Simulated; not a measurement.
```cif
data_mo
_symmetry_space_group_name_H-M 'P 1'
_symmetry_Int_Tables_number 1
_cell_length_a 13.1200
_cell_length_b 15.7380
_cell_length_c 4.2749
_cell_angle_alpha 90.000
_cell_angle_beta 90.000
_cell_angle_gamma 90.000
_cell_volume 882.69
loop_
_atom_site_label
_atom_site_type_symbol
_atom_site_fract_x
_atom_site_fract_y
_atom_site_fract_z
_atom_site_occupancy
Mo1 Mo 0.26106 0.49999 0.00000 1
Mo2 Mo 0.37666 0.63917 0.00000 1
Mo3 Mo 0.50000 0.49999 0.00000 1
Mo4 Mo 0.50000 0.75828 0.00000 1
Mo5 Mo 0.62334 0.63917 0.00000 1
Mo6 Mo 0.73894 0.49999 0.00000 1
Mo7 Mo 0.26402 0.38150 0.50000 1
Mo8 Mo 0.26402 0.61849 0.50000 1
Mo9 Mo 0.38262 0.49999 0.50000 1
Mo10 Mo 0.50000 0.33999 0.50000 1
Mo11 Mo 0.50000 0.66000 0.50000 1
Mo12 Mo 0.61738 0.49999 0.50000 1
Mo13 Mo 0.73598 0.38150 0.50000 1
Mo14 Mo 0.73598 0.61849 0.50000 1
Mo15 Mo 0.37666 0.36082 0.00000 1
Mo16 Mo 0.50000 0.24171 0.00000 1
Mo17 Mo 0.62334 0.36082 0.00000 1
_calc_subject 'Mo wire along [110], 17 atoms a period: bands along the axis'
_calc_method 'DFT PBE, plane waves, PAW; relaxation of a wire's period; PAW set soft_1 (and 1 further level or step)'
_calc_program 'unnamed code'
_calc_settings_of_one_run 'cutoff 420 eV, 1×1×18 k-mesh, Fermi-Dirac occupations, smearing width 0.05 eV, PAW set soft 1'
_calc_cost '2 runs, 6.5 min in all on 4 threads of Arm Neoverse V2, shared host (the runs of this entry)'
_calc_notes 'Values taken over the cell’s volume include its vacuum.'
_calc_cell_length_pbe '4.275 Å'
_calc_ballistic_conductance_by_band_crossings_a_lower_bound_pbe '8 G₀'
```

[Logs are printed without paths, hosts, clocks, repeated set-up lines and the standing remarks that a program may print on its own settings, such as how far it seeks lower states.]

[Hosts, paths, dates, database ids (printed as entryN), source tags and the programs' standing remarks are cut or masked in the printed files.]
